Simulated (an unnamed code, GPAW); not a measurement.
## fluorene-2,7-dithiol between two Pt chains: current against bias, fitted and tested on a withheld row

System: fluorene-2,7-dithiol between two Pt chains, 16 Pt, 2 S, 13 C and 8 H in the cell. Cell as run: a = 13.701, b = 11.017, c = 48.501 Å, angles 90.0, 90.0, 90.0°, 39 atoms.

Method: unnamed-code plane waves; relaxation of the junction with the lead ends held; PAW set soft_1; GPAW LCAO, PAW setups; Landauer transmission from Green's functions with principal layers (ASE), zero bias (GPAW 26.7.0). Settings shared by all rows: DZP basis, PBE, grid spacing 0.2 Å, smearing width 0.1 eV, energies (-2, 2, 0.025) eV, broadening 0.0001 eV, 1×1×2 SCF mesh, 10 k-points along the leads, period 12 Å, temperature 300 K. The run had no spin polarisation, so a magnetic state, which chains and small molecules with open shells often have, wasn't tested. Spin-orbit coupling is left out, which matters for the heavy atoms here. Semilocal functionals put molecular levels too near the Fermi level, so such conductances usually come out too high, and chain electrodes have a sharper density of states than real ones. The currents use the zero-bias T(E) throughout, which holds only while the bias is small against the distance to the nearest feature.

Current through one cell, from the zero-bias transmission. not self-consistent under bias; the bias window is split evenly.

Results; the value marked ? is withheld:

| bias (V) | current (μA) |
| --- | --- |
| 0.1 | 6.10 |
| 0.2 | 11.58 |
| 0.5 | ? |
| 1 | 43.40 |
| 1.5 | 48.74 |
| 2 | 51.44 |

Q: Fit the rows given and predict the current at bias = 0.5 V.

**Law.** With a transmission fixed at zero bias and a window split evenly, the current is odd in the bias: the first term is the conductance and the next ones follow the change of the transmission across the window. In symbols, I = c1 V + c3 V³ + c5 V⁵, with current in μA.

**Fit.** Least squares on 5 rows gives c1 = 56.6201, c3 = -14.6769 and c5 = 1.7387.

```csv
bias (V),computed,fit,computed − fit
0.1,6.10,5.647,0.453
0.2,11.58,11.207,0.373
1,43.40,43.682,-0.282
1.5,48.74,48.599,0.141
2,51.44,51.463,-0.023
```

In this fit the linear term is a conductance of 0.731 G₀ (G₀ = 77.48 μS).

**Prediction.** At bias = 0.5 V the law predicts 26.530 μA. The computed value is 25.81 μA, 0.720 below the prediction (2.7 % of it). The row lies between fitted rows, so this is an interpolation. The miss is 2.4 times the rms residual of the fit, 0.298.

Run time: 11 min on 1 thread of Arm Neoverse V1, shared host (GPAW, transmission, PBE, LCAO, H8Pt16C13S2, 39 atoms, k-mesh 1×1×2, basis dzp, transverse mesh 1×1).

[Logs are printed without paths, hosts, clocks, repeated set-up lines and the standing remarks that a program may print on its own settings, such as how far it seeks lower states.]

[Hosts, paths, dates, database ids (printed as entryN), source tags and the programs' standing remarks are cut or masked in the printed files.]
